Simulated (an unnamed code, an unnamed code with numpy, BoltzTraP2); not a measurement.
## MgPbS2 (invented, started as CuAu-ordered zincblende): deformation potentials from strained cells

What does a small strain do to the gap and valleys of MgPbS2 (invented, started as CuAu-ordered zincblende)? The cell was relaxed beforehand at this level; its volume lies 16.9 % over that of the starting entry.

Method: DFT LDA, scalar-relativistic, plane waves, PAW, in the unnamed code.

Report form: the programs' logs are mostly left out.

## (1) Starting point

It takes space group P-4m2 (No. 115, tetragonal). Conventional cell: a = 4.183 Å, b = 4.183 Å, c = 6.238 Å, α = 90.00°, β = 90.00°, γ = 90.00°. Mg has 4 S at 2.45 Å nearest. Pb has 4 S at 2.79 Å nearest. Nearest to S lie 2 Mg at 2.45 Å and 2 Pb at 2.79 Å. Farther neighbours and most contacts between anions are not listed.

## (2) Tight relaxation

The runs that follow take small differences, which need a base closer to rest than an ordinary relaxation gives.

Contents of input.yaml:

```yaml
crystal:
  lattice:
    - [4.1829433698, 0.0, 0.0]
    - [0.0, 4.1829433698, 0.0]
    - [0.0, 0.0, 6.2379455832]
  atoms:
    - { symbol: Mg, position: [0.0, 0.0, 0.0] }
    - { symbol: Pb, position: [0.5, 0.5, 0.5] }
    - { symbol: S, position: [0.0, 0.5, 0.2039100649] }
    - { symbol: S, position: [0.5, 0.0, 0.7960899351] }
kpoints:
  mp_grid: { grid: [6, 6, 6] }
hamiltonian:
  xc: lda
scf:
  occupations: { method: fixed }
output:
  forces: true
  stress: true
  eigenvalues: true
relax:
  adjacent_minimum: "off"
  f_tol: 0.001
  max_steps: 60
  cell: { stress_tol: 0.01 }
```

On the command line:

```bash
$ dft run input.yaml --threads 2 --pin off --max-ram 5120MiB --backend cpu --events-out ev --progress --plain --runs-dir out
```

Elapsed: 9.9 s, on 2 threads of Intel Xeon Platinum 8488C (Sapphire Rapids), shared host; peak memory 0.45 GiB; 19 s of CPU time.

Little changed from the start: no atom moved by 0.005 Å and no cell edge by 0.1 %.

Numbers from this step:

* free energy: -15246.1440 eV
* pressure: -0.004649 GPa
* energy per atom: -3811.5360 eV
* volume per atom: 27.29 Å³
* VBM k: -0.5, -0.5, -0.5
* CBM k: -0.5, -0.5, 0
* gap on the ground-state mesh: 0.7370 eV
* direct gap on the ground-state mesh: 1.702 eV

## (3) Curvature at the band edges

Central differences along 13 directions give the curvature at each extremum. Two step lengths are used, which the caption names.

Contents of input.yaml:

```yaml
crystal:
  lattice:
    - [4.1829625869, 0.0, 0.0]
    - [0.0, 4.1829625869, 0.0]
    - [0.0, 0.0, 6.2382284635]
  atoms:
    - { symbol: Mg, position: [0.0, 0.0, 0.0] }
    - { symbol: Pb, position: [0.5, 0.5, 0.5] }
    - { symbol: S, position: [0.0, 0.5, 0.2038676581] }
    - { symbol: S, position: [0.5, 0.0, 0.7961323419] }
kpoints:
  mp_grid: { grid: [6, 6, 6] }
hamiltonian:
  xc: lda
scf:
  occupations: { method: gaussian, width: 0.01 }
  n_extra_bands: 10
output:
  eigenvalues: true
  eigenstates:
    kpoints:
      - [-0.5, -0.5, 0.0]
      - [-0.494674087, -0.5, 0.0]
      - [-0.5, -0.494674087, 0.0]
      - [-0.5, -0.5, 0.007942759]
      - [-0.496234011, -0.496234011, 0.0]
      - [-0.496234011, -0.503765989, 0.0]
      - [-0.496234011, -0.5, 0.005616379]
      - [-0.496234011, -0.5, -0.005616379]
      [... 257 more points cut here ...]
checkpoint:
  read: start.run
  write: ck
  compress: false
  write_wavefunctions: false
  write_every: 100000
```

It took 19 s on 2 threads; peak memory 0.68 GiB.

This step gave:

| Property | Result |
| --- | --- |
| gap | 0.737 eV |
| least direct gap at the extrema | 1.702 eV |

Principal masses from central differences at 0.008 and 0.03 1/Å; none where several bands meet, where no mass tensor could be fitted or where the gap at the point is too small for a parabola. Band extrema:

| band | point | k1 | k2 | k3 | valleys in the zone | degeneracy | E - E_VBM (eV) | direct gap there (eV) | m1 (m_e) | m2 (m_e) | m3 (m_e) | DOS mass of one valley (m_e) | conductivity mass (m_e) | non-parabolicity (1/eV) |
| --- | --- | --- | --- | --- | --- | --- | --- | --- | --- | --- | --- | --- | --- | --- |
| conduction | M | -0.5 | -0.5 | 0 | 1 | 2 | 0.737 | 2.152 | - | - | - | - | - | - |
| conduction | Z | 0 | 0 | -0.5 | 1 | 1 | 1.23 | 1.702 | 0.28 | 0.28 | 0.359 | 0.305 | 0.303 | - |
| conduction | R | 0 | -0.5 | -0.5 | 2 | 1 | 1.359 | 3.115 | 0.49 | 0.615 | 0.629 | 0.574 | 0.571 | - |
| valence | A | -0.5 | -0.5 | -0.5 | 1 | 1 | 0 | 2.235 | 0.276 | 0.883 | 0.883 | 0.599 | 0.51 | - |
| valence | X | 0 | -0.5 | 0 | 2 | 1 | -0.2282 | 2.321 | 0.308 | 1.13 | 16.4 | 1.79 | 0.715 | - |

The refined gap is 0.737 eV, within a few meV of the value on the ground-state mesh. Spin–orbit coupling is left out, and with these heavy atoms it can move the edges and change the masses.

## (4) Strained cell: uniform, +0.5 %

Uniform scaling of the cell gives the volume potentials and the stiffness against it.

The cell differs from the one that the last finished run ended in (a 4.183 → 4.204 Å, b 4.183 → 4.204 Å, c 6.238 → 6.269 Å).

Contents of input.yaml:

```yaml
crystal:
  lattice:
    - [4.2038773999, 0.0, 0.0]
    - [0.0, 4.2038773999, 0.0]
    - [0.0, 0.0, 6.2694196058]
  atoms:
    - { symbol: Mg, position: [0.0, 0.0, 0.0] }
    - { symbol: Pb, position: [0.5, 0.5, 0.5] }
    - { symbol: S, position: [0.0, 0.5, 0.2038676581] }
    - { symbol: S, position: [0.5, 0.0, 0.7961323419] }
kpoints:
  mp_grid: { grid: [6, 6, 4] }
hamiltonian:
  xc: lda
scf:
  occupations: { method: gaussian, width: 0.01 }
  n_extra_bands: 8
output:
  forces: true
  stress: true
  eigenvalues: true
  eigenstates:
    kpoints:
      - [0.5, 0.5, 0.0]
      - [0.0, 0.0, 0.5]
      - [0.0, 0.5, 0.5]
      - [0.5, 0.0, 0.5]
      - [0.5, 0.5, 0.5]
  write_potential: true
  volumetric_format: npy
relax:
  adjacent_minimum: "off"
  f_tol: 0.002
  max_steps: 30
```

Run time: 7.4 s. Hardware: 2 threads; peak memory 0.44 GiB.

No atom moved by 0.005 Å in the relaxation.

From the run's Fermi level; bands 1 to 18 are filled. Levels at the listed points:

| k1 | k2 | k3 | band 16 (eV) | band 17 (eV) | band 18 (eV) | band 19 (eV) | band 20 (eV) | band 21 (eV) |
| --- | --- | --- | --- | --- | --- | --- | --- | --- |
| 0.5 | 0.5 | 0 | -3.527 | -3.228 | -1.764 | 0.3929 | 0.3929 | 3.325 |
| 0 | 0 | 0.5 | -2.619 | -2.619 | -0.8585 | 0.8464 | 2.663 | 3.166 |
| 0 | 0.5 | 0.5 | -2.647 | -2.393 | -2.116 | 0.9826 | 2.796 | 3.311 |
| 0.5 | 0 | 0.5 | -2.647 | -2.393 | -2.116 | 0.9826 | 2.796 | 3.311 |
| 0.5 | 0.5 | 0.5 | -3.807 | -3.473 | -0.3928 | 1.856 | 1.856 | 3.927 |

The pressure is -0.72 GPa.

## (5) Strained cell: uniform, -0.5 %

The opposite sign, so that central differences cancel the even orders.

The cell differs from the one that the last finished run ended in (a 4.204 → 4.162 Å, b 4.204 → 4.162 Å, c 6.269 → 6.207 Å).

Changes to input.yaml since step 4:

```diff
@@ -2,5 +2,5 @@
   lattice:
-    - [4.2038773999, 0.0, 0.0]
-    - [0.0, 4.2038773999, 0.0]
-    - [0.0, 0.0, 6.2694196058]
+    - [4.162047774, 0.0, 0.0]
+    - [0.0, 4.162047774, 0.0]
+    - [0.0, 0.0, 6.2070373212]
   atoms:
```

Elapsed: 7.3 s, on 2 threads; peak memory 0.44 GiB; 14 s of CPU time.

No atom moved by 0.005 Å in the relaxation.

From the run's Fermi level; bands 1 to 18 are filled. Levels at the listed points:

| k1 | k2 | k3 | band 16 (eV) | band 17 (eV) | band 18 (eV) | band 19 (eV) | band 20 (eV) | band 21 (eV) |
| --- | --- | --- | --- | --- | --- | --- | --- | --- |
| 0.5 | 0.5 | 0 | -3.621 | -3.314 | -1.804 | 0.343 | 0.343 | 3.307 |
| 0 | 0 | 0.5 | -2.683 | -2.683 | -0.8221 | 0.8762 | 2.651 | 3.206 |
| 0 | 0.5 | 0.5 | -2.714 | -2.447 | -2.131 | 0.9985 | 2.834 | 3.375 |
| 0.5 | 0 | 0.5 | -2.714 | -2.447 | -2.131 | 0.9985 | 2.834 | 3.375 |
| 0.5 | 0.5 | 0.5 | -3.92 | -3.568 | -0.3429 | 1.877 | 1.877 | 3.951 |

The pressure is 0.77 GPa.

## (6) Strained cell: along x, +0.5 %

A stretch along x gives the potentials and stresses for that axis.

The cell differs from the one that the last finished run ended in (a 4.162 → 4.204 Å, b 4.162 → 4.183 Å, c 6.207 → 6.238 Å).

Changes to input.yaml since step 5:

```diff
@@ -2,5 +2,5 @@
   lattice:
-    - [4.162047774, 0.0, 0.0]
-    - [0.0, 4.162047774, 0.0]
-    - [0.0, 0.0, 6.2070373212]
+    - [4.2038773999, 0.0, 0.0]
+    - [0.0, 4.1829625869, 0.0]
+    - [0.0, 0.0, 6.2382284635]
   atoms:
```

It took 15 s on 2 threads; peak memory 0.47 GiB.

Hardly anything moved in the relaxation; the energy changed by under 0.2 meV an atom.

From the run's Fermi level; bands 1 to 18 are filled. Levels at the listed points:

| k1 | k2 | k3 | band 16 (eV) | band 17 (eV) | band 18 (eV) | band 19 (eV) | band 20 (eV) | band 21 (eV) |
| --- | --- | --- | --- | --- | --- | --- | --- | --- |
| 0.5 | 0.5 | 0 | -3.554 | -3.254 | -1.774 | 0.3692 | 0.3875 | 3.324 |
| 0 | 0 | 0.5 | -2.662 | -2.63 | -0.8485 | 0.8536 | 2.659 | 3.172 |
| 0 | 0.5 | 0.5 | -2.688 | -2.429 | -2.127 | 0.9928 | 2.787 | 3.326 |
| 0.5 | 0 | 0.5 | -2.664 | -2.406 | -2.112 | 1.004 | 2.816 | 3.336 |
| 0.5 | 0.5 | 0.5 | -3.841 | -3.504 | -0.3692 | 1.86 | 1.886 | 3.948 |

## (7) Strained cell: along x, -0.5 %

The same strain reversed: the difference of the two runs gives the linear term.

The cell differs from the one that the last finished run ended in (a 4.204 → 4.162 Å).

Changes to input.yaml since step 6:

```diff
@@ -2,3 +2,3 @@
   lattice:
-    - [4.2038773999, 0.0, 0.0]
+    - [4.162047774, 0.0, 0.0]
     - [0.0, 4.1829625869, 0.0]
```

Run time: 18 s. Hardware: 2 threads; peak memory 0.47 GiB; 35 s of CPU time.

No atom moved by 0.005 Å in the relaxation.

From the run's Fermi level; bands 1 to 18 are filled. Levels at the listed points:

| k1 | k2 | k3 | band 16 (eV) | band 17 (eV) | band 18 (eV) | band 19 (eV) | band 20 (eV) | band 21 (eV) |
| --- | --- | --- | --- | --- | --- | --- | --- | --- |
| 0.5 | 0.5 | 0 | -3.581 | -3.279 | -1.783 | 0.3582 | 0.3771 | 3.318 |
| 0 | 0 | 0.5 | -2.663 | -2.629 | -0.8239 | 0.8791 | 2.663 | 3.213 |
| 0 | 0.5 | 0.5 | -2.663 | -2.401 | -2.111 | 0.9979 | 2.853 | 3.37 |
| 0.5 | 0 | 0.5 | -2.688 | -2.425 | -2.126 | 0.9865 | 2.824 | 3.359 |
| 0.5 | 0.5 | 0.5 | -3.869 | -3.528 | -0.3582 | 1.856 | 1.883 | 3.94 |

## (8) Strained cell: along z, +0.5 %

A stretch along z gives the potentials and stresses for that axis.

The cell differs from the one that the last finished run ended in (a 4.162 → 4.183 Å, c 6.238 → 6.269 Å).

Changes to input.yaml since step 7:

```diff
@@ -2,5 +2,5 @@
   lattice:
-    - [4.162047774, 0.0, 0.0]
+    - [4.1829625869, 0.0, 0.0]
     - [0.0, 4.1829625869, 0.0]
-    - [0.0, 0.0, 6.2382284635]
+    - [0.0, 0.0, 6.2694196058]
   atoms:
```

Wall time 8 s (2 threads); peak memory 0.44 GiB; 15 s of CPU time.

From the run's Fermi level; bands 1 to 18 are filled. Levels at the listed points:

| k1 | k2 | k3 | band 16 (eV) | band 17 (eV) | band 18 (eV) | band 19 (eV) | band 20 (eV) | band 21 (eV) |
| --- | --- | --- | --- | --- | --- | --- | --- | --- |
| 0.5 | 0.5 | 0 | -3.554 | -3.253 | -1.772 | 0.3824 | 0.3824 | 3.319 |
| 0 | 0 | 0.5 | -2.619 | -2.619 | -0.8346 | 0.8718 | 2.667 | 3.208 |
| 0 | 0.5 | 0.5 | -2.647 | -2.388 | -2.115 | 0.9765 | 2.833 | 3.344 |
| 0.5 | 0 | 0.5 | -2.647 | -2.388 | -2.115 | 0.9765 | 2.833 | 3.344 |
| 0.5 | 0.5 | 0.5 | -3.835 | -3.497 | -0.3823 | 1.852 | 1.852 | 3.92 |

## (9) Strained cell: along z, -0.5 %

The cell differs from the one that the last finished run ended in (c 6.269 → 6.207 Å).

Changes to input.yaml since step 8:

```diff
@@ -4,3 +4,3 @@
     - [0.0, 4.1829625869, 0.0]
-    - [0.0, 0.0, 6.2694196058]
+    - [0.0, 0.0, 6.2070373212]
   atoms:
```

It took 7.6 s on 2 threads; peak memory 0.44 GiB.

From the run's Fermi level; bands 1 to 18 are filled. Levels at the listed points:

| k1 | k2 | k3 | band 16 (eV) | band 17 (eV) | band 18 (eV) | band 19 (eV) | band 20 (eV) | band 21 (eV) |
| --- | --- | --- | --- | --- | --- | --- | --- | --- |
| 0.5 | 0.5 | 0 | -3.594 | -3.289 | -1.794 | 0.3542 | 0.3542 | 3.313 |
| 0 | 0 | 0.5 | -2.682 | -2.682 | -0.847 | 0.8509 | 2.648 | 3.166 |
| 0 | 0.5 | 0.5 | -2.714 | -2.452 | -2.132 | 1.005 | 2.796 | 3.342 |
| 0.5 | 0 | 0.5 | -2.714 | -2.452 | -2.132 | 1.005 | 2.796 | 3.342 |
| 0.5 | 0.5 | 0.5 | -3.892 | -3.543 | -0.3541 | 1.882 | 1.882 | 3.959 |

## (10) Deformation potentials

Levels of different cells share no zero. Differences between bands need none; single edges are taken against the potential at the nuclei and a deep semicore band.

This step: DFT LDA, scalar-relativistic, plane waves, PAW (unnamed code with numpy post-processing).

Numbers from this step:

| Quantity | Value |
| --- | --- |
| modulus for uniform scaling (Voigt) | 50 GPa |
| conduction volume potential | 3.551 eV, from the deepest semicore band |
| valence volume potential | 0.227 eV, from the deepest semicore band |
| longitudinal constants | 61.6, 61.6, 63.9 GPa, along x, y and z of the run's Cartesian frame, ions relaxed |
| effective acoustic potentials | 3.62, 3.03 eV, electrons and holes, as the scattering model takes them: the volume part, with a shear part where a uniaxial potential or b and d were obtained; below cubic symmetry the r.m.s. over the strain directions that were run, each counted once |
| bulk modulus | 48.6 GPa |
| volume deformation potential of the gap | 3.324 eV, dE_gap/dlnV |
| pressure coefficient of the gap | -47.5 meV/GPa |

Central differences at +-0.005; hydro per unit volume strain; mean over a degenerate set; potential at the nuclei: smooth potential under a Gaussian of 0.2 Å, mean over atoms; neither reference gives absolute potentials. Deformation, by row:

| strain | band | point | kx (Å⁻¹) | ky (Å⁻¹) | kz (Å⁻¹) | dE/d(strain), from the electrostatic potential at the nuclei (eV) | the same from the deepest semicore band (eV) | lowest branch less the mean (eV) | highest branch less the mean (eV) |
| --- | --- | --- | --- | --- | --- | --- | --- | --- | --- |
| hydro | conduction | M | -0.751 | -0.751 | 0 | 1.558 | 3.551 | 0 | 0 |
| hydro | conduction | Z | 0 | 0 | -0.504 | -1.097 | 0.896 | - | - |
| hydro | conduction | R | 0 | -0.751 | -0.504 | -0.633 | 1.36 | - | - |
| hydro | valence | A | -0.751 | -0.751 | -0.504 | -1.766 | 0.227 | - | - |
| xx | conduction | M | -0.751 | -0.751 | 0 | 1.989 | 4.348 | -1.861 | 1.861 |
| xx | conduction | Z | 0 | 0 | -0.504 | -1.629 | 0.73 | - | - |
| xx | conduction | R | 0 | -0.751 | -0.504 | 0.411 | 2.77 | - | - |
| xx | conduction | R | -0.751 | 0 | -0.504 | 2.65 | 5.009 | - | - |
| xx | valence | A | -0.751 | -0.751 | -0.504 | -0.174 | 2.185 | - | - |
| zz | conduction | M | -0.751 | -0.751 | 0 | 0.695 | 1.957 | 0 | 0 |
| zz | conduction | Z | 0 | 0 | -0.504 | -0.033 | 1.229 | - | - |
| zz | conduction | R | 0 | -0.751 | -0.504 | -4.958 | -3.696 | - | - |
| zz | valence | A | -0.751 | -0.751 | -0.504 | -4.947 | -3.685 | - | - |

One per cent more volume, by uniform scaling, moves the gap of 0.74 eV by +33 meV.

## (11) Summary of results

```json
{
 "modulus for uniform scaling (Voigt)": "50 GPa",
 "conduction volume potential": "3.551 eV, from the deepest semicore band",
 "valence volume potential": "0.227 eV, from the deepest semicore band",
 "longitudinal constants": "61.6, 61.6, 63.9 GPa, along x, y and z of the run's Cartesian frame, ions relaxed",
 "effective acoustic potentials": "3.62, 3.03 eV, electrons and holes, as the scattering model takes them: the volume part, with a shear part where a uniaxial potential or b and d were obtained; below cubic symmetry the r.m.s. over the strain directions that were run, each counted once",
 "bulk modulus": "48.6 GPa",
 "volume deformation potential of the gap": "3.324 eV, dE_gap/dlnV",
 "pressure coefficient of the gap": "-47.5 meV/GPa"
}
```

The gap changes by 3.32 eV per unit of uniform volume strain, and by -48 meV per GPa of hydrostatic pressure. Uniform shrinking of the cell narrows the gap. Pressure strains the axes unevenly, so the pressure coefficient follows from the strain along each axis and is not the volume potential over the bulk modulus. Differences between bands need no reference. Shifts of a single edge depend on the reference, and neither one used here is absolute. Spin–orbit coupling is left out, which can shift and split bands of the heavier elements. The structure was built on a prototype and is not known to exist; its stability against other structures was not tested. Below cubic symmetry pressure strains the axes unequally, so the pressure coefficient is built from the potentials along the axes and differs from −a/B.

[Launcher and loader lines and one remark on files are left out of these logs.]

[Logs are printed without paths, hosts, clocks, repeated set-up lines and the standing remarks that a program may print on its own settings, such as how far it seeks lower states.]

[Hosts, paths, dates, database ids (printed as entryN), source tags and the programs' standing remarks are cut or masked in the printed files.]
